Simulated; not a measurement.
# Calculated records

**(AlAs)1(GaAs)2 [001] superlattice, started as zinc blende: from the cell to its phonons**

It takes space group I-4m2 (No. 119, tetragonal). Conventional cell: a = 3.970 Å, b = 3.970 Å, c = 16.822 Å, α = 90.00°, β = 90.00°, γ = 90.00°. Nearest to Al lie 4 As at 2.43 Å. As has 2 Ga at 2.43 Å and 2 Al at 2.43 Å nearest. Nearest to As lie 4 Ga at 2.43 Å. Nearest to Ga lie 4 As at 2.43 Å. Farther neighbours are not listed.

```yaml
method: DFT LDA, scalar-relativistic, plane waves, PAW
program: unnamed code
settings_of_one_run: cutoff 420 eV, 8×8×8 k-mesh, fixed occupations
cost: 3 runs, 52 min in all on 4 threads of Arm Neoverse V1, shared host (the runs of this entry)
notes: The structure was built from a prototype and need not be the compound’s stable phase. The program’s warnings: field response mesh resolution and symmetry narrowed by fft grid. With the field response the log warns that the k mesh is coarse for the force constants too, so the frequencies may not be converged. The starting cell was built on a prototype and not taken from a measurement, so the phase need not exist. With the macroscopic field of the longitudinal modes the top of the zone-centre spectrum lies at 390 cm⁻¹, against 379 cm⁻¹ without it. Averaged over orientations, the strongest Raman line at 532 nm and 300 K is at 260 cm⁻¹, among the modes without the field; their longitudinal partners can be Raman active too. The tensors are the static, non-resonant ones, while 532 nm light (2.33 eV) lies above the computed gap. These are harmonic frequencies at zero temperature: anharmonic shifts, linewidths and thermal expansion are left out.
space_group_after_relaxation_within_0p01_a: I-4m2
volume_per_atom: 22.1 Å³
gap_on_the_k_mesh: 0.889 eV
highest_optical_mode_at_the_zone_centre_no_lo_to_term: 379 cm⁻¹
top_of_the_zone_centre_spectrum_with_the_field: 390 cm⁻¹
lowest_optical_zone_centre_mode: 74.2 cm⁻¹
mean_high_frequency_dielectric_constant: 12.1
mean_static_dielectric_constant: 14.0
largest_born_charge_third_of_the_trace: -2.16 e
imaginary_modes_at_gamma_the_only_wavevector_solved: none
```

The structure is stable against zone-centre distortions, since no mode there is imaginary; other wavevectors were not solved, so zone-boundary instabilities are untested. Without the field, the optical modes at Γ span 74 to 379 cm⁻¹.

[Logs are printed without paths, hosts, clocks, repeated set-up lines and the standing remarks that a program may print on its own settings, such as how far it seeks lower states.]

[Hosts, paths, dates, database ids (printed as entryN), source tags and the programs' standing remarks are cut or masked in the printed files.]
